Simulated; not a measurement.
**Quasiparticle gap of GaP (zincblende (110) film, 3 layers)**

How far does one-shot GW move the LDA gap of GaP (zincblende (110) film, 3 layers)?

Calculated with an electronic-structure code; LDA, then G0W0 on it, plane waves, PAW.

## 1. Starting point

The cell holds 6 atoms: 3 Ga and 3 P. Its edges and angles: a = 3.854 Å, b = 5.450 Å, c = 31.600 Å, α = 90.0°, β = 90.0°, γ = 90.0°. It derives from GaP. Vacuum lies along c.

The structure was relaxed with LDA (ions only). The runs that relaxed it are not among those shown. The default PAW set here is soft_2. Its files were made with PBE. The Coulomb interaction is cut off across the vacuum.

## 2. Bands along the symmetry lines

Levels along a band path and on the mesh show where this functional puts the band edges.

This step: DFT, LDA, plane waves, PAW.

Contents of input.yaml:

```yaml
crystal:
  lattice:
    - [3.8540855109, 0.0, 0.0]
    - [0.0, 5.4505, 0.0]
    - [0.0, 0.0, 31.6]
  atoms:
    - { symbol: Ga, position: [0.0, 0.0376950748, 0.4510098201] }
    - { symbol: P, position: [0.5, 0.2501788372, 0.433708697] }
    - { symbol: Ga, position: [0.5, 0.4601960473, 0.5] }
    - { symbol: P, position: [0.0, 0.7140561288, 0.5] }
    - { symbol: Ga, position: [0.0, 0.0376950748, 0.5489901799] }
    - { symbol: P, position: [0.5, 0.2501788372, 0.566291303] }
  periodic: [true, true, false]
kpoints:
  mp_grid: { grid: [6, 4, 1] }
  band_path:
    path: [[0, 0, 0], [0.5, 0, 0], [0.5, 0.5, 0], [0, 0.5, 0], [0, 0, 0]]
    npoints: 6
hamiltonian:
  xc: lda
scf:
  occupations: { method: fermi_dirac, width: 0.02 }
  n_extra_bands: 6
output:
  eigenvalues: true
  write_density: true
  write_potential: true
  elf: true
  volumetric_format: npy
```

Launch:

```
dft run input.yaml --threads 3 --pin off --max-ram 64512MiB --backend cuda --events-out ev --progress --plain --runs-dir out --devices 1 --max-vram 24GiB  # rebuilt from the run's record
```

Numbers of over 12 decimals in the logs are rounded to 6 here.

Output:

```text
scf.n_extra_bands = 6 over 27 filled bands (N_el = 54.0): the run solves 33 bands
GPUs: using 1 of 1 available (devices: 1).
Engine: dft, x86_64-unknown-linux-gnu
Pseudopotentials: kind: paw
Pseudopotential: Ga, paw, valence charge 13, recommended cutoff 420 eV (normal), Ga.paw
Pseudopotential: P, paw, valence charge 5, recommended cutoff 420 eV (normal), P.paw
Functional definition: SPW92
  exchange = slater_x
  correlation = pw_c
device memory: the entry about to start is reckoned to put 6.5 GiB on a device that reports 52.5 GiB free (of which the cap on the GPU budget leaves the run 24.0 GiB)
GPU FFT provider: cuFFT
GPU libraries: cuBLAS 13.8.2, cuFFT 12.4.0, cuSOLVER 12.3.4
Crystal: 6 atoms, lattice volume = 663.812 Å³
Basis set: ecut = 420 eV, 12991 PW (Γ)
Bands: 33, of which v1, the nominal top of the filled ones, is band 27 counted from 1 (26 counted from 0)
Symmetry: 4 space group operations
Space group: Pmm2 (ITA 25), of the structure as read, at distance tolerance 8.7e-5 Å
k-points: 12 of 24 (time reversal used)
Non-local potential: Ga, projectors of the file, l = 0: 2, l = 1: 2, l = 2: 3, l = 3: 1
Non-local potential: P, projectors of the file, l = 0: 2, l = 1: 2, l = 2: 2
PAW form: soft (Blöchl's): semilocal exchange-correlation on the pseudo side does not see the compensation charge
PAW frozen core: Ga, regenerated for the run's functional, and the local potential with it (the file was generated under x = pbe(κ = 0.804, μ = 0.219515), c = pbe(β = 0.066725))
PAW frozen core: P, regenerated for the run's functional, and the local potential with it (the file was generated under x = pbe(κ = 0.804, μ = 0.219515), c = pbe(β = 0.066725))
PAW one-centre angular grid: Ga, 590 points (default); XC on 64 Gauss nodes
PAW one-centre angular grid: P, 110 points (default); XC on 64 Gauss nodes
Initial density: superposition of atomic densities (neutral atoms: chi_scale 0, normalization atom), corrected by the library's trained network
Initial wavefunctions: pseudopotential atomic-orbital guess
GPU buffer pool allocated for 233280 grid points (all kernels)
GPU transforms: local potential and band sums: pruned to the plane-wave sphere, on 25×40×216
Functional: x = slater, c = lda
SCF iter   1: F=—  HF=-13298.524043 eV  |F-HF|=—  |Δ(HF+E_count)|=         —  Δρ=2.43e-3  dr2=3.35e-2  ethr=1.77e-3  ⟨swp⟩=12.5  Hψ=2677  notcnv=0
preconditioner: auto → Resta (q_TF=auto, 1.796 Å⁻¹)  ε∞=1.6  [insulator: Δε(μ)=0.260 eV  Ē_g=13.354 eV  σ=0.020 eV  W_gap=1.00  n_scr=58 (ndim 8)  ℏωp=10.6 eV  f_vac=0.760  D(μ)=0.01/eV (n_scr^D=0)  ε∞_Penn≈1.6  vacuum switching on, ρ_ref=1.3e-2 e/Å³]
SCF iter   2: F=—  HF=-13298.514506 eV  |F-HF|=—  |Δ(HF+E_count)|=   9.54e-3  Δρ=1.35e-3  dr2=7.50e-3  ethr=6.21e-5  ⟨swp⟩=4.2  Hψ=937  notcnv=0  defer=17
SCF iter   3: F=—  HF=-13298.513894 eV  |F-HF|=—  |Δ(HF+E_count)|=   6.12e-4  Δρ=4.62e-4  dr2=2.29e-3  ethr=1.39e-5  ⟨swp⟩=3.2  Hψ=901  notcnv=0  defer=17
SCF iter   4: F=—  HF=-13298.513613 eV  |F-HF|=—  |Δ(HF+E_count)|=   2.81e-4  Δρ=1.09e-4  dr2=1.19e-4  ethr=4.24e-6  ⟨swp⟩=2.9  Hψ=761  notcnv=0  defer=17
SCF iter   5: F=—  HF=-13298.513549 eV  |F-HF|=—  |Δ(HF+E_count)|=   6.32e-5  Δρ=3.61e-5  dr2=2.68e-5  ethr=2.21e-7  ⟨swp⟩=2.7  Hψ=648  notcnv=0  defer=17
SCF iter   6: F=—  HF=-13298.513714 eV  |F-HF|=—  |Δ(HF+E_count)|=   1.65e-4  Δρ=1.32e-5  dr2=1.16e-6  ethr=4.96e-8  ⟨swp⟩=3.0  Hψ=766  notcnv=0  defer=17
SCF iter   7: F=—  HF=-13298.513715 eV  |F-HF|=—  |Δ(HF+E_count)|=   4.05e-7  Δρ=3.83e-6  dr2=1.05e-7  ethr=2.14e-9  ⟨swp⟩=2.6  Hψ=715  notcnv=0  defer=17
SCF iter   8: F=-13298.513715 eV  HF=-13298.513715 eV  |F-HF|=4.98e-10  |Δ(HF+E_count)|=   4.11e-8  Δρ=1.20e-6  dr2=7.32e-9  ethr=1.85e-10  ⟨swp⟩=11.8  Hψ=1437  notcnv=0
SCF 1 converged in 8 iterations: F = -13298.513715 eV  dr2 = 7.32e-9
  greatest PAW one-centre occupation: 0.995 electrons in one spin orbital (limit 2), on the Ga atom at site 0 (counted from 0), in its partial waves of l = 2
device memory: the entry about to start is reckoned to put 4.8 GiB on a device that reports 57.9 GiB free (of which the cap on the GPU budget leaves the run 24.0 GiB)
NSCF: frozen V_eff on 25 k-points, pencils in batches of 32, up to order 148
WARN: The output density's exchange-correlation potential varies sharply where the density is thin. Do not read a vacuum level from v_tot or v_xc, or from such a field of the output density. On a cell that repeats whose density bears no net charge and no dipole along the vacuum's axis use v_es (v_loc + v_h of the components); under efield.dipole_correction with no amplitude use v_es + v_field, which holds any externa [...]
SCF converged after 8 iterations
Free energy (F): -13298.513715 eV
Harris-Foulkes:  -13298.513715 eV  (|F-HF|=4.98e-10)
Internal energy: -13298.513695 eV  (E = F + TS)
E sigma→0 (E₀):  -13298.513705 eV
Entropy (-TS):   -0.000020 eV (-0.003 meV/atom)
Fermi energy:    -5.491977 eV
--- Per-component energies (eV) ---
  E_band       = -850.677012
  E_kinetic    = 554.531298
  E_local      = -84786.581554  (includes V_loc(G=0)·N_el)
  E_nonlocal   = 1384.310775
  E_hartree    = 41806.681098
  E_xc         = -386.878665
  E_vxc        = -354.261604  (∫ρ·V_xc dr)
  E_paw        = -7356.004279  (= ΣΔE_a)
  E_vpaw       = -1262.044775  (= ΣTr[D̂ρ^β])
  E_aug_tail   = -0.000356  (compensation charges beyond the density's cutoff)
  E_ewald      = 35479.890495
  E_core_change = 5.537494  (= ΣΔE_core)
  E_smearing   = -0.000020  (= −TS)
  E_closure    = 0.000000  (closes the sum)
  Σ components = -13298.513715   (vs F -13298.513715, Δ=0.00e0)
--- Band table (eV; the first three rows and the last of 12) ---
[... rows of the band table ...]
```

It took 4.7 s on 1 × NVIDIA H100 80GB HBM3 (shared by 3 runs) with 3 threads of AMD EPYC 7R13 (Zen 3), shared host; peak memory 1.2 GiB.

The column dr2 measures how far the density is from self-consistency, as an energy; F and HF (Harris–Foulkes) agree once it is small.

This step gave:

| Property | Result |
| --- | --- |
| filled bands | 27 |
| gap | 0.2889 eV |
| valence top at | Γ |
| conduction bottom at | X |
| least direct gap | 0.6325 eV |
| cell height | 31.60 Å |
| thickness between outer atoms | 4.190 Å |
| ionisation potential (top face) | 5.636 eV |
| electron affinity (top face) | 5.348 eV |

Over mesh and path the gap is 0.289 eV, from k = Γ to k = (0.500, 0.000, 0.000). The least direct gap found is 0.633 eV, at k = (0.500, 0.000, 0.000). The program's warnings for this run: xc potential rough in thin density.

The electronic bands at the labelled points (eV, zero at the top of the highest nominally filled band):

```tsv
point	band 24	band 25	band 26	band 27	band 28	band 29	band 30	band 31
Γ	-0.88	-0.71	-0.70	0.00	1.68	1.75	2.95	3.21
halfway	-2.09	-1.88	-0.81	-0.47	1.48	2.97	3.28	3.54
X	-1.88	-1.50	-1.33	-0.34	0.29	2.06	3.27	3.29
halfway	-2.28	-1.76	-0.81	-0.32	0.75	2.63	2.72	3.28
S	-2.35	-1.99	-0.53	-0.29	1.07	2.96	3.33	3.62
halfway	-1.39	-1.17	-1.01	-0.37	1.73	3.12	3.27	4.18
Y	-1.15	-0.95	-0.83	-0.14	1.04	2.20	2.73	3.63
halfway	-1.05	-0.86	-0.44	-0.42	1.58	2.29	2.52	3.35
Γ	-0.88	-0.71	-0.70	0.00	1.68	1.75	2.95	3.21
```

The electronic bands as a text plot (rows in eV, shown from -3.0 to 3.2 only):

```
    3.1 |+      +++  +++  ++      ++++      ++++++++            +
    2.8 |+   +++   ++       ++++++++  ++++++        ++      +++++
    2.6 |                     ++++               +++  ++++++
    2.3 | +++        +++    ++                      ++++++++
    2.0 |               ++++                                ++
    1.8 |+++++++                            +++             +++++
    1.5 |       +++                      +++   ++         ++
    1.3 |                             +++        +++  ++++
    1.0 |          ++           ++++++              ++
    0.7 |                     ++
    0.5 |            +++    ++
    0.2 |               ++++
    0.0 |*                                       *****        ***
   -0.3 | ***      **********************   *****     ********
   -0.6 | *********             ******   ***            ********
   -0.8 |****   ***           **      ***      ******************
   -1.1 | ***      **       **           ******  ***********
   -1.3 |            *******             ***************
   -1.6 |    ***     *********        ***      *****    **
   -1.9 |       ************  ***********                 **
   -2.1 |*      **************                 **           *****
   -2.4 | ******              ********
   -2.6 |                         ****
   -2.9 |                             *********
         Γ               X           S               Y          Γ
```

Electrostatic potential energy in the cb plane at fractional x = 0.000, with atoms of Ga and P within 0.2 Å of it. With pseudopotentials it is smooth inside the atoms' cores, unlike the true potential.

Values in eV, 8 rows by 16 columns, each cell a mean:
```
  0   0   0   0   0   0  -1  -9 -24 -14 -12 -24 -13  -2   0   0
  0   0   0   0   0   0  -1  -3  -6 -21 -25  -7  -3  -1   0   0
  0   0   0   0   0   0   0  -1  -2 -23 -27  -4  -1   0   0   0
  0   0   0   0   0   0   0   0  -1 -10 -13  -2   0   0   0   0
  0   0   0   0   0   0   0  -1  -1  -2  -3  -2  -1   0   0   0
  0   0   0   0   0   0   0  -2  -4  -3  -3  -4  -2   0   0   0
  0   0   0   0   0   0  -1  -7 -22 -10  -7 -22 -10  -1   0   0
  0   0   0   0   0   0  -1 -14 -28 -17 -12 -28 -19  -2   0   0
```
Columns run along c (16.0 Å, from fractional 0.19 to 0.70 of the cell; values clipped at the 3rd and 97th percentile), rows up along b (5.5 Å). Atoms in or near the plane, at fractional coordinates: Ga at (0.45, 0.04), P at (0.50, 0.71), Ga at (0.55, 0.04).

ELF in the cb plane at fractional x = 0.000, with atoms of Ga and P within 0.2 Å of it. It is the smooth field of the valence electrons, not physical close to the nuclei.

Values, 8 rows by 16 columns, each cell a mean:
```
0.00 0.00 0.00 0.00 0.00 0.00 0.05 0.21 0.20 0.56 0.62 0.23 0.21 0.09 0.00 0.00
0.00 0.00 0.00 0.00 0.00 0.00 0.02 0.14 0.48 0.71 0.60 0.58 0.18 0.03 0.00 0.00
0.00 0.00 0.00 0.00 0.00 0.00 0.00 0.03 0.41 0.52 0.39 0.53 0.06 0.00 0.00 0.00
0.00 0.00 0.00 0.00 0.00 0.00 0.00 0.01 0.12 0.59 0.64 0.20 0.01 0.00 0.00 0.00
0.00 0.00 0.00 0.00 0.00 0.00 0.01 0.02 0.03 0.15 0.18 0.04 0.03 0.01 0.00 0.00
0.00 0.00 0.00 0.00 0.00 0.00 0.02 0.09 0.16 0.08 0.07 0.16 0.12 0.02 0.00 0.00
0.00 0.00 0.00 0.00 0.00 0.00 0.04 0.23 0.22 0.17 0.14 0.21 0.26 0.07 0.00 0.00
0.00 0.00 0.00 0.00 0.00 0.00 0.07 0.24 0.08 0.23 0.24 0.09 0.21 0.11 0.01 0.00
```
Columns run along c (16.0 Å, from fractional 0.19 to 0.70 of the cell), rows up along b (5.5 Å). Atoms in or near the plane, at fractional coordinates: Ga at (0.45, 0.04), P at (0.50, 0.71), Ga at (0.55, 0.04).

## 3. The quasiparticle correction

G0W0 replaces the xc potential by a self-energy built once from the orbitals of the start. Levels are corrected in the window of bands that the input names, at points of the mesh.

This step: G0W0 on LDA, plane waves, PAW.

input.yaml, the sections that differ from step 2:

```yaml
kpoints:
  mp_grid: { grid: [6, 4, 1] }
scf:
  occupations: { method: fixed }
  convergence: { dr2_threshold: 1.0e-10 }
gw:
  n_empty_bands: 700
  ecut_chi: 60.0
  qp_bands: [v2, c2]
  qp_kpoints: band_edges
  screening: { model: contour_deformation }
# crystal, hamiltonian: as in step 2
# output: removed
```

Output:

```text
GPUs: using 1 of 1 available (devices: 1).
[...]
GPU FFT provider: cuFFT
GPU libraries: cuBLAS 13.8.2, cuFFT 12.4.0, cuSOLVER 12.3.4
Crystal: 6 atoms, lattice volume = 663.812 Å³
Basis set: ecut = 420 eV, 12991 PW (Γ)
Bands: 33, of which v1, the nominal top of the filled ones, is band 27 counted from 1 (26 counted from 0)
Symmetry: 4 space group operations
[...]
k-points: 12 of 24 (time reversal used)
[...]
GPU buffer pool allocated for 233280 grid points (all kernels)
[...]
SCF iter   1: F=—  HF=-13298.524038 eV  |F-HF|=—  |Δ(HF+E_count)|=         —  Δρ=2.49e-3  dr2=3.34e-2  ethr=1.77e-3  ⟨swp⟩=7.3  Hψ=1971  notcnv=0  defer=45
[...]
SCF iter  10: F=-13298.513712 eV  HF=-13298.513712 eV  |F-HF|=1.13e-10  |Δ(HF+E_count)|=  1.96e-10  Δρ=8.80e-8  dr2=5.52e-11  ethr=1.00e-12  ⟨swp⟩=16.7  Hψ=2297  notcnv=0
SCF 1 converged in 10 iterations: F = -13298.513712 eV  dr2 = 5.52e-11
[...]
NSCF: frozen V_eff on 12 k-points
the band table was solved once the SCF had ended and its energy, with any forces and stress, was formed, with the checks that follow a solve (2110 applications of the Hamiltonian). They found nothing against the state; the energy, forces and stress were not computed again (output.eigenvalues in the input reference)
[...]
G₀W₀ screening: q 1/12
[... further progress lines ...]
SCF converged after 10 iterations
Free energy (F): -13298.513712 eV
[...]
Internal energy: -13298.513712 eV  (E = F + TS)
E sigma→0 (E₀):  -13298.513712 eV
Fermi energy:    -5.636430 eV
[...]
--- Band table (eV; the first three rows and the last of 12) ---
[... rows of the band table ...]
--- G₀W₀: contour deformation, 8 samples at zero and on the imaginary axis and 2 off it, 24 q-points, 700 empty bands' worth ---
  eigenvalues of the whole cell's RPA ε∞ on this k-mesh (on a slab, of 1 + 4πα/V) = 1.1800, 2.7833, 4.1215; static W/v taken at q = 0 is 0.501134
  gw.qp_kpoints: band_edges: 12 of 12 stored k-points solved, in 1 pass; an edge of the gap read off the rows below is read off those points alone
    ik  band        ε_KS         Σx   Σc(E_QP)       V_xc       Z   E_QP_lin       E_QP  E_QP is
     0    26     -6.3406   -15.7484     1.3100   -14.1689  0.7059    -6.6133    -6.6101  root
     0    27     -5.6364   -16.9158     1.2139   -15.4250  0.7265    -5.9156    -5.9133  root
     0    28     -3.9581    -7.5771    -3.4834   -11.7306  0.7361    -3.2692    -3.2880  root
     0    29     -3.8845    -8.7256    -3.2627   -12.6924  0.7377    -3.1624    -3.1804  root
     1    26     -6.0769   -15.1097     1.4903   -13.2494  0.7048    -6.4529    -6.4469  root
     1    27     -6.0583   -16.6107     1.3427   -14.9735  0.7233    -6.3562    -6.3528  root
     1    28     -4.0525    -8.2177    -3.4170   -12.3413  0.7333    -3.3259    -3.3458  root
     1    29     -3.3472    -9.0550    -3.5483   -13.3967  0.7262    -2.5289    -2.5539  root
     2    26     -6.4690   -16.6228     1.5491   -14.7363  0.7142    -6.8102    -6.8064  root
     2    27     -5.7786   -15.6369     1.3425   -13.9903  0.7116    -6.0862    -6.0827  root
     2    28     -4.5966    -7.6270    -3.3170   -11.6816  0.7420    -3.8377    -3.8591  root
     2    29     -3.4375    -9.3190    -3.4951   -13.6444  0.7327    -2.5780    -2.6072  root
     3    26     -6.2232   -14.6262     1.6351   -12.5674  0.7032    -6.6582    -6.6469  root
     3    27     -6.2035   -15.6826     1.4916   -13.8361  0.7062    -6.5643    -6.5584  root
     3    28     -3.8024    -7.5800    -3.5273   -11.7528  0.7191    -3.1359    -3.1569  root
     3    29     -2.7791    -8.7825    -3.5114   -12.9714  0.7226    -2.0835    -2.1016  root
     4    26     -6.3404   -15.3462     1.4165   -13.5982  0.7062    -6.6769    -6.6719  root
     4    27     -5.9875   -15.2205     1.5508   -13.2814  0.7041    -6.3813    -6.3760  root
     4    28     -3.9033    -7.8499    -3.4181   -11.9180  0.7240    -3.2339    -3.2533  root
     4    29     -2.5617    -7.5585    -3.7141   -11.9857  0.7206    -1.8256    -1.8487  root
     5    26     -6.4577   -15.9260     1.6246   -13.9622  0.6989    -6.8013    -6.7969  root
     5    27     -5.8366   -15.4739     1.5034   -13.6065  0.7069    -6.2056    -6.2005  root
     5    28     -3.9892    -7.9316    -3.4890   -12.1231  0.7269    -3.2637    -3.2867  root
     5    29     -2.6394    -7.9923    -3.8162   -12.5496  0.7159    -1.8724    -1.8982  root
     6    26     -6.7792   -15.1648     1.7696   -13.0161  0.6847    -7.1660    -7.1583  root
     6    27     -6.0162   -14.9846     1.6577   -12.9152  0.6981    -6.4355    -6.4280  root
     6    28     -4.6486    -7.5321    -3.2368   -11.3647  0.7301    -4.0375    -4.0528  root
     6    29     -2.9349    -8.0734    -3.7546   -12.5708  0.7213    -2.1661    -2.1921  root
     7    26     -6.5959   -15.0941     1.5547   -13.1932  0.6952    -6.9474    -6.9421  root
     7    27     -6.0347   -15.0265     1.6825   -12.9347  0.6969    -6.4516    -6.4439  root
     7    28     -4.4898    -7.3843    -3.3082   -11.3014  0.7296    -3.8663    -3.8809  root
     7    29     -2.8347    -8.5097    -3.6253   -12.8905  0.7276    -2.0580    -2.0792  root
     8    26     -6.6642   -14.6724     1.4276   -12.9184  0.6976    -6.9960    -6.9906  root
     8    27     -6.0680   -15.0427     1.7256   -12.9029  0.6960    -6.4908    -6.4820  root
     8    28     -4.0437    -7.8812    -3.3924   -11.9015  0.7189    -3.3989    -3.4158  root
     8    29     -2.7283    -8.7223    -3.7459   -13.2986  0.7263    -1.8688    -1.8978  root
     9    26     -6.9675   -15.0054     2.0918   -12.5111  0.6604    -7.3801    -7.3702  root
     9    27     -5.9801   -15.0875     1.7091   -12.9689  0.6954    -6.3965    -6.3897  root
     9    28     -5.3476    -7.0012    -3.1594   -10.7331  0.7410    -4.7641    -4.7752  root
     9    29     -3.5794    -7.9346    -3.5597   -12.2191  0.7311    -2.8341    -2.8547  root
    10    26     -6.4460   -15.3247     1.6353   -13.3236  0.6965    -6.8173    -6.8117  root
    10    27     -5.9554   -15.1655     1.6876   -13.0701  0.6971    -6.3696    -6.3633  root
    10    28     -4.8893    -7.3031    -3.3333   -11.2577  0.7349    -4.2534    -4.2681  root
    10    29     -3.0104    -7.5643    -3.6877   -11.9596  0.7263    -2.2841    -2.3027  root
    11    26     -6.1687   -15.3573     1.4509   -13.5554  0.7077    -6.5247    -6.5196  root
    11    27     -5.9271   -15.2425     1.6722   -13.1657  0.6979    -6.3377    -6.3317  root
    11    28     -4.5662    -7.5205    -3.3419   -11.5370  0.7327    -3.8718    -3.8915  root
    11    29     -2.6776    -8.1146    -3.9496   -12.8172  0.7233    -1.9061    -1.9247  root
```

It took 59 s on 1 × NVIDIA H100 80GB HBM3 (shared by 3 runs) with 3 threads; peak memory 4.4 GiB.

Numbers from this step:

```yaml
bands_summed: 727
plane_waves_in_the_screening_matrix: 717
q_points_in_the_mesh: 24
g0w0_gap_over_the_corrected_points: 1.138 eV
k_of_the_valence_top: 0, 0, 0
k_of_the_conduction_bottom: -0.5, 0, 0
starting_gap_on_the_mesh: 0.2888 eV
z_at_the_valence_top: 0.7265
z_at_the_conduction_bottom: 0.7410
least_direct_g0w0_gap_over_the_corrected_points: 1.614 eV
```

Over all 12 irreducible mesh points the G0W0 gap is 1.138 eV, from k = Γ to k = (-0.500, 0.000, 0.000). The LDA gap of this run on the mesh is 0.289 eV. The two states that bound the G0W0 gap lie that far apart at the start, so the correction of the gap is 1.138 − 0.289 = +0.849 eV. The start of this run differs from the step before in occupations.

Labels follow the order of the start: v1 is the top filled band, c1 the lowest empty one; levels that stay degenerate share a row, the window can cut a multiplet, doubted levels are not marked in this list, bands outside the window were not corrected, and the list may be a part of the corrected levels. The levels before and after the correction (eV, zero at the valence-band top of each column):

```tsv
	conduction bottom	valence top
Kohn-Sham	0.29	0.00
G0W0	1.14	0.00
```

```tsv
	level	occupation	energy (eV)
Kohn-Sham	Γ v2	2	-0.704
Kohn-Sham	Γ v1	2	0.000
Kohn-Sham	Γ c1	0	1.678
Kohn-Sham	Γ c2	0	1.752
Kohn-Sham	(-0.5 0 0) v2	2	-1.331
Kohn-Sham	(-0.5 0 0) v1	2	-0.344
Kohn-Sham	(-0.5 0 0) c1	0	0.289
Kohn-Sham	(-0.5 0 0) c2	0	2.057
G0W0	Γ v2	2	-0.697
G0W0	Γ v1	2	0.000
G0W0	Γ c1	0	2.625
G0W0	Γ c2	0	2.733
G0W0	(-0.5 0 0) v2	2	-1.457
G0W0	(-0.5 0 0) v1	2	-0.476
G0W0	(-0.5 0 0) c1	0	1.138
G0W0	(-0.5 0 0) c2	0	3.059
```

The parts of the quasiparticle energy for the two states that bound the G0W0 gap, in eV on the run's own scale (QP = start + Σx + Σc − Vxc, with Σc at the quasiparticle energy):

```tsv
edge	k	band	start	Σx	Σc	Vxc	Z	QP
valence top	Γ	27	−5.636	−16.916	1.214	−15.425	0.727	−5.913
conduction bottom	(-0.500, 0.000, 0.000)	28	−5.348	−7.001	−3.159	−10.733	0.741	−4.775
```

(Part 1 of 2 ends here.)

[Paths, hosts, dates, memory and timing lines, banners, echoed tables and standing remarks are left out of the program output.]

[Logs are printed without paths, hosts, clocks, repeated set-up lines and the standing remarks that a program may print on its own settings, such as how far it seeks lower states.]

[Runs of the session that timed out or met a known fault of the program may be left out.]

[Cells called generated may have been cut or substituted from an entry of the Crystallography Open Database or the Materials Project.]

[Hosts, paths, dates, database ids (printed as entryN), source tags and the programs' standing remarks are cut or masked in the printed files.]
